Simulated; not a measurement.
# CH on Al(110), hollow start, 2x2 cell: work function, bands and core levels, part 4 of 5

Wanted: core-level shifts and unfolded surface bands for CH on Al(110), hollow start, 2x2 cell.

DFT, PBE, plane-wave PAW, default files, scalar-relativistic (the session's first sound run).

So far, work function, upper face (eV): step 2 (the clean face) 3.95; step 3 (relaxing the atoms) 3.83.

### 4. Bands by layer (continued)

Maxima picked by a test of local sharpness, so broad peaks and shoulders can be missing; peaks within 0.45 eV of a curve's cut are left out. Valence peaks, by row:

```tsv
photon energy (eV)	binding energy (eV)	height (% of the maximum within 13 eV)	main shell	its share (%)
21.2	5.7	84.3	C 2p	70.88
21.2	2.9	100	C 2p	79.77
40.8	11.95	50.24	C 2s	78.61
40.8	5.5	78.84	C 2p	61.63
40.8	2.85	100	C 2p	64.62
100	11.95	70.26	C 2s	85.15
100	5.05	76.94	Al 3p	37.43
100	2.5	100	Al 3p	49.8
1487	11.95	38.64	C 2s	68.95
1487	4.95	97.54	Al 3s	83.58
1487	3.15	100	Al 3s	78.09
1487	0.8	95.19	Al 3s	74.96
5415	11.95	27.68	C 2s	57.16
5415	5	100	Al 3s	94.39
5415	3.25	98.51	Al 3s	92.41
5415	0.75	91.7	Al 3s	90.78
```

The planar mean, electrostatic potential oscillates, so the rows of the table below give means over windows of 0.5 Å about each position, cut where the curve ends. Its maxima inside the range that stand out by 2 % of the span (Å: eV): 8.90: -4.19, 10.33: -4.24, 11.63: -4.20. Its minima: 8.18: -5.19, 9.62: -5.24, 11.05: -4.98, 12.49: -5.85.

From the Fermi level. The planar mean, electrostatic potential by z; means over each step:

z (Å), planar mean, electrostatic potential (eV) and a bar from the least value:
```
      0.0       3.94 ##############################
      0.5       3.96 ##############################
      1.0       3.97 ##############################
      1.5       3.97 ##############################
      2.0       3.97 ##############################
      2.5       3.97 ##############################
      3.0       3.97 ##############################
      3.5       3.97 ##############################
      4.0       3.96 ##############################
      4.5       3.95 ##############################
      5.0       3.89 ##############################
      5.5       3.70 #############################
      6.0       3.05 ###########################
      6.5       1.13 #####################
      7.0      -2.31 ##########
      7.5      -3.73 ######
      8.0      -4.83 ###
      8.5      -4.78 ###
      9.0      -4.31 ####
      9.5      -5.01 ##
     10.0      -4.70 ###
     10.5      -4.38 ####
     11.0      -4.85 ##
     11.5      -4.32 ####
     12.0      -4.67 ###
     12.5      -5.64 
     13.0      -4.66 ###
     13.5      -4.06 #####
     14.0      -1.23 ##############
     14.5       2.08 ########################
     15.0       3.13 ###########################
     15.5       3.69 #############################
     16.0       3.82 ##############################
     16.5       3.85 ##############################
     17.0       3.86 ##############################
     17.5       3.86 ##############################
     18.0       3.86 ##############################
     18.5       3.86 ##############################
     19.0       3.86 ##############################
     19.5       3.86 ##############################
     20.0       3.86 ##############################
     20.5       3.86 ##############################
     21.0       3.86 ##############################
     21.5       3.87 ##############################
     22.0       3.89 ##############################
     22.5       3.91 ##############################
```

Shapes are the site's partial DOS without matrix elements, which overweights lines from ligand s bands. Table of intensity by emission energy less the core level's binding energy, zero at the Fermi level; read off at these points; 7 of 9 lines; values in % of the unpolarised maximum:

```tsv
emission energy less the core level's binding energy (eV)	C K	C K, E along x	C K, E along y	C K, E along z	Al K-beta	Al K-beta, E along x	Al K-beta, E along y
-13.50	0.386	0.317	0.289	0.551	1.71	1.68	2.01
-13.00	0.462	0.406	0.332	0.648	2.54	2.47	3.09
-12.50	0.592	0.606	0.391	0.778	4.19	4.05	5.28
-12.00	0.753	0.834	0.464	0.962	5.84	5.61	7.43
-11.50	0.870	0.815	0.544	1.25	5.94	5.71	7.22
-11.00	1.12	0.829	0.674	1.85	6.55	6.33	7.20
-10.50	1.70	1.12	0.947	3.02	9.78	9.59	10.3
-10.00	2.53	1.58	1.45	4.55	14.6	14.9	16.0
-9.50	3.65	2.19	2.16	6.60	19.7	20.6	21.8
-9.00	5.89	3.44	3.28	10.9	25.6	26.2	27.6
-8.50	10.3	5.70	5.30	19.8	32.3	31.9	34.0
-8.00	16.7	9.00	8.11	33.1	37.8	37.7	40.5
-7.50	25.8	14.1	11.3	51.9	41.5	43.2	46.1
-7.00	37.6	21.2	15.7	75.9	44.4	46.9	50.9
-6.50	54.0	32.7	23.3	106	48.4	49.6	55.4
-6.00	70.7	46.6	35.4	130	54.1	53.0	61.1
-5.92	72.4	48.3	37.7	131	54.9	53.6	62.0
-5.50	75.5	54.3	52.5	120	58.1	56.9	66.9
-5.00	72.8	57.8	72.0	88.7	60.8	60.1	73.4
-4.50	71.4	62.6	88.1	63.5	63.0	63.5	77.4
-4.00	81.0	80.9	110	52.4	67.2	67.3	80.7
-3.50	93.8	103	128	50.2	75.8	73.1	85.3
-3.00	99.9	112	137	50.5	87.1	81.8	90.2
-2.92	99.9	113	137	49.9	88.9	83.2	91.2
-2.82	99.3	113	136	48.9	91.2	84.9	92.6
-2.50	94.2	110	127	44.9	97.3	89.0	97.6
-2.00	82.7	102	107	39.1	99.4	90.3	99.0
-1.50	65.9	88.5	78.8	30.3	93.6	88.1	88.4
-1.00	46.6	66.3	49.9	23.3	88.6	84.6	78.6
-0.50	35.0	49.4	32.5	22.1	77.1	72.0	65.0
0.00	18.9	25.4	16.2	12.2	47.4	44.2	38.4
0.50	4.78	5.79	4.39	3.02	18.3	17.0	15.0
1.00	1.56	1.79	1.65	1.13	7.42	6.93	6.51
```

Sums over each group's atoms; left-over states aren't shared out by site. Site centres, by row:

```tsv
group	element	shell	occupied states	centre of occupied part (eV)	centre up to the window's top (eV)
adsorbate	H	1s	0.7782	-7.994	-6.629
adsorbate	C	2s	1.205	-10.65	-8.705
adsorbate	C	2p	3.792	-3.926	-3.134
layer 1	Al	3s	3.884	-4.839	-2.742
layer 1	Al	3p	7.203	-3.727	-0.9564
layer 2	Al	3s	3.585	-5.077	-2.465
layer 2	Al	3p	8.143	-4.312	-2.003
layer 3	Al	3s	3.596	-5.029	-2.321
layer 3	Al	3p	8.198	-4.341	-1.991
other layers	Al	3s	8.307	-4.512	-2.484
other layers	Al	3p	15.34	-3.718	-1.135
```

Broadened DOS, unweighted empty DOS against E, zero at the Fermi level; read off at these points:

E (eV), broadened DOS, unweighted empty DOS (states/eV/cell) and a bar:
```
    -0.93        0.0 
    -0.82        0.0 
    -0.72        0.0 
    -0.62        0.1 
    -0.42        0.5 #
    -0.33        1.0 ##
    -0.23        1.9 ####
    -0.12        3.0 #######
    -0.03        4.4 ##########
     0.07        5.9 ##############
     0.17        7.2 #################
     0.28        8.3 ###################
     0.47        9.7 ######################
     0.57       10.1 #######################
     0.68       10.4 ########################
     0.78       10.6 ########################
     0.88       10.8 #########################
     0.97       10.9 #########################
     1.07       10.9 #########################
     1.27       10.9 #########################
     1.38       10.8 #########################
     1.48       10.6 ########################
     1.57       10.4 ########################
     1.68       10.2 #######################
     1.77       10.0 #######################
     1.88       10.0 #######################
     2.08       10.2 #######################
     2.17       10.5 ########################
     2.27       10.7 #########################
     2.38       10.8 #########################
     2.48       10.9 #########################
     2.58       11.0 #########################
     2.67       11.2 ##########################
     2.77       11.4 ##########################
     2.98       12.1 ############################
     3.08       12.5 #############################
     3.17       12.8 #############################
     3.27       13.1 ##############################
```

Recipe: projected DOS times atomic cross section and asymmetry factor (unpolarised light, 54.7° from the beam), occupied states only, Fermi edge at 300 K, a Lorentzian width of 0.1 eV growing by 0.05 eV per eV of binding energy, and a resolution of 0.6 eV. Each atom is damped by exp[−depth/(λ cos θ)], θ = 45° from the normal, λ from the universal curve. Curves are cut 10 eV under the photon energy, above any shell that the free atom's threshold puts out of reach, or at the lower edge of the window: 11.2 eV at 21.2 eV, 13.9 eV at 40.8 eV, 13.9 eV at 100 eV, 13.9 eV at 1486.7 eV and 13.9 eV at 5414.7 eV. Matrix elements of the solid and inelastic losses aren't modelled, nor non-dipole terms, which matter above 3 keV.

How the area divides among the shells (%):

```tsv
shell	21.2 eV	40.8 eV	100 eV	1486.7 eV	5414.7 eV
H 1s	6.4	3.5	1.0	0.0	0.0
C 2s	0.9	10.4	14.0	5.6	3.4
C 2p	70.2	49.6	19.4	0.5	0.1
Al 3s	11.7	15.4	25.9	76.2	90.3
Al 3p	10.8	21.1	39.7	17.6	6.2
```

Regions along c: top from 13.0 to 18.8 Å, middle from 10.0 to 12.9 Å, bottom from 3.5 to 10.0 Å. The top region's edge passes close to a layer, so the weights are only a guide.

States with weight above 0.08 nearest the zero at Γ of the zone, within the window kept, -7.9 to 4.0 eV (levels that the program groups as degenerate share a row):

```tsv
E (eV)	weight, total	weight, top	weight, middle	weight, bottom
-1.32	0.28	0.04	0.13	0.11
-1.11	0.47	0.09	0.15	0.23
-0.94	0.75	0.03	0.39	0.33
-0.70	0.85	0.14	0.29	0.41
-0.37	0.48	0.06	0.15	0.27
0.14	0.22	0.06	0.05	0.12
0.50	0.21	0.06	0.06	0.09
0.82	0.29	0.04	0.10	0.14
0.97	0.25	0.04	0.10	0.11
1.35	0.54	0.09	0.19	0.25
```

The largest force component on a free atom is 0.058 eV/Å, a little over the usual target of 0.03 eV/Å. The work function differs by 0.04 eV from that of the relaxation's coarser mesh, a measure of the mesh error. At the Fermi level the DOS is 9.75 states/eV a cell, and on the broadened curves Al 3p holds 60 % of the total there.

### 5. Core holes

XPS shifts tell sites apart. Each chosen atom gets a core hole in a self-consistent pass of its own.

Contents of input.yaml:

```yaml
crystal:
  lattice:
    - [8.08, 0.0, 0.0]
    - [0.0, 5.713422792, 0.0]
    - [0.0, 0.0, 22.963422792]
  atoms:
    - { symbol: H, position: [0.3428495416, 0.25, 0.6437110803] }
    - { symbol: C_h, position: [0.4048964109, 0.25, 0.6011664272] }
    - { symbol: Al, position: [-0.008445468, -0.0021729718, 0.5715685638] }
    - { symbol: Al_h, position: [0.5186818291, -0.025051498, 0.5731047662] }
    - { symbol: Al_h, position: [-0.008445468, 0.5021729718, 0.5715685638] }
    - { symbol: Al, position: [0.5186818291, 0.525051498, 0.5731047662] }
    - { symbol: Al, position: [0.2588449701, 0.25, 0.5278536951] }
    - { symbol: Al, position: [0.7539119881, 0.25, 0.5099956525] }
    - { symbol: Al, position: [0.2499780304, 0.75, 0.5117857821] }
    - { symbol: Al, position: [0.75614757, 0.75, 0.5104250222] }
    - { symbol: Al_h, position: [0.0, 0.0, 0.451009046] }
    - { symbol: Al, position: [0.5, 0.0, 0.451009046] }
    - { symbol: Al, position: [0.0, 0.5, 0.451009046] }
    - { symbol: Al, position: [0.5, 0.5, 0.451009046] }
    - { symbol: Al, position: [0.25, 0.25, 0.388807704] }
    - { symbol: Al, position: [0.75, 0.25, 0.388807704] }
    - { symbol: Al, position: [0.25, 0.75, 0.388807704] }
    - { symbol: Al, position: [0.75, 0.75, 0.388807704] }
    - { symbol: Al, position: [0.0, 0.0, 0.326606363] }
    - { symbol: Al, position: [0.5, 0.0, 0.326606363] }
    - { symbol: Al, position: [0.0, 0.5, 0.326606363] }
    - { symbol: Al, position: [0.5, 0.5, 0.326606363] }
kpoints:
  mp_grid: { grid: [6, 8, 1] }
scf:
  occupations: { method: fermi_dirac, width: 0.05 }
  n_extra_bands: 17
hamiltonian:
  xc: pbe
  pseudopotentials: { kind: paw }
output:
  forces: true
  write_potential: true
  volumetric_format: []
  core_levels:
    shells: { C_h: "1s", Al_h: "2p" }
    counted_from: fermi_level
    add_spin: always
efield:
  axis: 3
  dipole_correction: true
```

On the command line:

```
$ dft run input.yaml --threads 4 --pin off --max-ram 12288MiB --backend cpu --events-out ev --progress --plain --runs-dir out
```

Numbers of over 12 decimals in the logs are rounded to 6 here.

What it wrote:

```text
[...]
Crystal: 22 atoms, lattice volume = 1060.094 Å³
Basis set: ecut = 420 eV, 20777 PW (Γ), exchange–correlation on 120×80×320 points (8 copies of the dense FFT grid, shifted against one another)
Bands: 50, of which v1, the nominal top of the filled ones, is band 33 counted from 1 (32 counted from 0)
Symmetry: 1 space group operations
[...]
k-points: 26 of 48 (time reversal used)
[...]
SCF iter   1: F=—  HF=-11010.849862 eV  |F-HF|=—  |Δ(HF+E_count)|=         —  Δρ=1.42e-3  dr2=3.75e-2  ethr=1.77e-3  p=0.012 e·Å  D=2.09e-3 V/Å  ΔV_dip=-0.05 eV  dr2_dipole=2.86e-4  V_vac-E_F(+/−)=3.92/3.97 eV  ⟨swp⟩=8.6  Hψ=7914  notcnv=0  defer=30
[...]
SCF iter   7: F=-11010.853002 eV  HF=-11010.853002 eV  |F-HF|=2.98e-8  |Δ(HF+E_count)|=   2.48e-7  Δρ=7.36e-7  dr2=1.44e-8  ethr=1.54e-10  p=0.028 e·Å  D=4.74e-3 V/Å  ΔV_dip=-0.11 eV  dr2_dipole=7.07e-10  V_vac-E_F(+/−)=3.86/3.97 eV  ⟨swp⟩=31.3  Hψ=12795  notcnv=0
SCF 1 converged in 7 iterations: F = -11010.853002 eV  dr2 = 1.44e-8
[...]
── core hole 1/4: 1s of C_h 1 ──
── 1s of C_h 1: 281.262 eV over the cell without the hole, in 11 iterations ──
── core hole 2/4: 2p of Al_h 3 ──
── 2p of Al_h 3: 72.833 eV over the cell without the hole, in 10 iterations ──
── core hole 3/4: 2p of Al_h 4 ──
── 2p of Al_h 4: 72.847 eV over the cell without the hole, in 12 iterations ──
── core hole 4/4: 2p of Al_h 10 ──
── 2p of Al_h 10: 72.932 eV over the cell without the hole, in 10 iterations ──
SCF converged after 7 iterations
Free energy (F): -11010.853002 eV
[...]
Internal energy: -11010.771829 eV  (E = F + TS)
E sigma→0 (E₀):  -11010.812416 eV
Entropy (-TS):   -0.081173 eV (-3.690 meV/atom)
Fermi energy:    -0.065406 eV
Dipole field:    D = 0.004754 V/Å  (p = 0.027851 e·Å, saw-weighted, corrected)
Work function:   Φ+ = 3.8630 eV   Φ− = 3.9721 eV
[...]
--- Forces (eV/Å), atoms counted from 1 ---
  atom   1  H        0.00547236     0.00000001    -0.00626451
  atom   2  C_h     -0.05815856     0.00000010    -0.00678175
  atom   3  Al      -0.00984616     0.01132847    -0.01856252
  atom   4  Al_h     0.04181347     0.00005946    -0.04610974
  atom   5  Al_h    -0.00984616    -0.01132846    -0.01856261
  atom   6  Al       0.04181347    -0.00005947    -0.04610971
  atom   7  Al      -0.02034610     0.00000004     0.00801028
  atom   8  Al       0.00880813     0.00000008    -0.00233514
  atom   9  Al      -0.05208990    -0.00000004    -0.03845636
  atom  10  Al      -0.00207192    -0.00000008     0.01861326
  atom  11  Al_h     0.22589263     0.08771155    -0.13816479
  atom  12  Al      -0.12695228     0.10458039    -0.01525879
  atom  13  Al       0.22589257    -0.08771154    -0.13816471
  atom  14  Al      -0.12695230    -0.10458038    -0.01525880
  atom  15  Al       0.01952524     0.00000001    -0.00086357
  atom  16  Al      -0.04607900    -0.00000001    -0.17997992
  atom  17  Al      -0.07956567    -0.00000002    -0.14211008
  atom  18  Al       0.00825613     0.00000001    -0.21595958
  atom  19  Al      -0.01578838    -0.10588511     0.20847803
  atom  20  Al      -0.00698695     0.02529122     0.29263142
  atom  21  Al      -0.01578837     0.10588510     0.20847800
  atom  22  Al      -0.00698698    -0.02529123     0.29263139
  max |Σ_I F_I| component: 1.00e-4 eV/Å
--- Band table (eV; the first three rows and the last of 26) ---
  k-point 0: bands = [... 29 lower, -1.0047, -0.9705, -0.7672, -0.4383, 0.0705, 0.3843, 0.4343, 0.6550, ... 13 higher]
  k-point 1: bands = [... 29 lower, -0.8270, -0.7032, -0.6520, -0.4620, -0.0903, 0.1134, 0.2848, 0.6177, ... 13 higher]
  k-point 2: bands = [... 29 lower, -0.7311, -0.5118, -0.4442, -0.3039, 0.0400, 0.2049, 0.3622, 0.5744, ... 13 higher]
  k-point 25: bands = [... 29 lower, -0.6308, -0.3819, -0.2068, -0.1472, 0.0580, 0.5997, 1.0639, 1.1696, ... 13 higher]
--- Core levels from the Fermi level (as output.core_levels.counted_from types it; a hole's nearest image at 5.7 Å) ---
  the holes have spin, as output.core_levels.add_spin types it
  atom         alike  shell      binding/eV   shift/eV difference/eV images/eV   SCF
  C_h 1            1     1s         281.262     +0.000       281.262         –    11
  Al_h 3           1     2p          72.833     +0.000        72.833         –    10
  Al_h 4           1     2p          72.847     +0.013        72.847         –    12
  Al_h 10          1     2p          72.932     +0.099        72.932         –    10
  the dataset of C_h with a 1s hole: scattering error 0.003 eV (0.001 eV in the local channel); free atom: scalar-relativistic, large and small components
  the dataset of Al_h with a 2p hole: scattering error 0.001 eV (0.004 eV in the local channel); free atom: scalar-relativistic, large and small components
  the two lines of Al_h's 2p: 2p1/2 +0.276 eV and 2p3/2 -0.138 eV off its levels, 1 : 2 in strength
```

Wall time 2.9 min (4 threads of AMD EPYC 9R45, shared host); peak memory 3.2 GiB.

This step gave:

```yaml
fermi_energy: -0.06541 eV
symmetry_operations: 1
```

Levels are total-energy differences with one electron taken from the core. The electron goes to the Fermi level, so the difference is a binding energy from E_F. The hole's nearest image is 5.7 Å away.

```tsv
atom	region	shell	level (eV)	shift (eV)	potential at nucleus, shift (V)	j lines (eV)	doubts
C2	adsorbate	1s	281.26	-	+0.00	-	-
Al4	layer 1	2p	72.83	-0.10	-0.42	73.11 / 72.70	-
Al5	layer 1	2p	72.85	-0.09	+0.01	73.12 / 72.71	-
Al11	layer 3	2p	72.93	+0.00	+0.00	73.21 / 72.79	-
```

Levels of p, d and f shells are means over their two j lines, weighted by degeneracy; the splitting comes from the atom's own solve. Shifts count from the last listed atom of each element. A higher potential at the nucleus binds core electrons more tightly, so that column is a rough initial-state shift.

The Al 2p lines of the listed atoms alone (other atoms of the cell aren't counted), as Gaussians 0.8 eV wide, no depth weighting. Intensity against Al 2p level; read off at these points:

```tsv
Al 2p level (eV)	intensity (%)
71.20	0.00345
71.30	0.0122
71.40	0.0399
71.50	0.120
71.60	0.329
71.70	0.831
71.80	1.93
71.90	4.10
72.00	8.05
72.10	14.5
72.20	24.1
72.30	36.9
72.40	52.2
72.50	68.3
72.60	83.0
72.70	94.0
72.80	99.5
72.84	100.0
72.90	98.9
73.00	92.7
73.10	82.2
73.20	69.0
73.30	54.9
73.40	41.2
73.50	29.2
73.60	19.4
73.70	12.0
73.80	6.93
73.90	3.71
74.00	1.84
74.10	0.841
74.20	0.355
74.30	0.138
74.40	0.0492
74.50	0.0162
74.60	0.00491
```

[end of part 4 of 5]

[Logs are printed without paths, hosts, clocks, repeated set-up lines and the standing remarks that a program may print on its own settings, such as how far it seeks lower states.]

[Hosts, paths, dates, database ids (printed as entryN), source tags and the programs' standing remarks are cut or masked in the printed files.]

[Maps of the electrostatic potential energy from the program leave out the sawtooth potential of an applied field or a dipole correction, so their vacuum need not be flat; work functions include it.]
